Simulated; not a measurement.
Computed results, one entry a study.

### Lattice dynamics of (InAs)2(CdS)2 [001] superlattice, started as zinc blende

Symmetry: Pmm2, No. 25, orthorhombic system. Conventional cell: a = 4.253 Å, b = 4.276 Å, c = 11.695 Å, α = 90.00°, β = 90.00°, γ = 90.00°. As has 4 In at 2.58 to 2.67 Å nearest. Nearest to As lie 2 Cd at 2.58 Å and 2 In at 2.59 Å. Nearest to Cd lie 2 As at 2.58 Å and 2 S at 2.60 Å. Nearest to Cd lie 4 S at 2.49 to 2.59 Å. Nearest to In lie 2 As at 2.58 Å and 2 S at 2.59 Å. Nearest to In lie 4 As at 2.59 to 2.67 Å. Farther neighbours and most contacts between anions are not listed.

```xyz
8
Lattice="3.0075 3.0075 0.0000 -3.0238 3.0238 0.0000 0.0000 0.0000 11.6949" Properties=species:S:1:pos:R:3 pbc="T T T"
As   -1.5200    4.5275    1.3967
As   -1.5119    1.5119    4.4614
Cd    0.0000    0.0000    5.9029
Cd   -0.0081    3.0156    8.6862
In    0.0000    0.0000   -0.0676
In   -0.0081    3.0156    2.9876
S    -1.5200    4.5275    7.4010
S    -1.5119    1.5119   10.1638
```

| Property | Result |
| --- | --- |
| method | DFT PBEsol, scalar-relativistic, plane waves, PAW |
| program | unnamed code |
| settings of one run | cutoff 420 eV, 8×8×4 k-mesh, Methfessel-Paxton occupations, smearing width 0.2 eV |
| cost | 4 runs, 5.9 min in all on 8 threads of Intel Xeon Platinum 8488C (Sapphire Rapids), shared host (the runs of this entry) |
| notes | The structure was built from a prototype and need not be the compound’s stable phase. With no gap, or one that is small against the smearing, the frequencies hang on the k mesh and the smearing, most of all near Kohn anomalies. A semilocal functional can close a gap that the real compound would have, so the metallic treatment may be an artefact of the level. The starting cell was built on a prototype and not taken from a measurement, so the phase need not exist. These are harmonic frequencies at zero temperature: anharmonic shifts, linewidths and thermal expansion are left out. |
| space group after relaxation (within 0.01 Å) | Pmm2 |
| volume per atom | 26.6 Å³ |
| electronic character | no gap on this mesh |
| highest optical mode at the zone centre (no LO-TO term) | 286 cm⁻¹ |
| lowest optical zone-centre mode | 37.9 cm⁻¹ |
| imaginary modes at Γ (the only wavevector solved) | none |

The structure is stable against zone-centre distortions, since no mode there is imaginary; other wavevectors were not solved, so zone-boundary instabilities are untested. The optical modes at Γ span 38 to 286 cm⁻¹.

[Logs are printed without paths, hosts, clocks, repeated set-up lines and the standing remarks that a program may print on its own settings, such as how far it seeks lower states.]

[Hosts, paths, dates, database ids (printed as entryN), source tags and the programs' standing remarks are cut or masked in the printed files.]
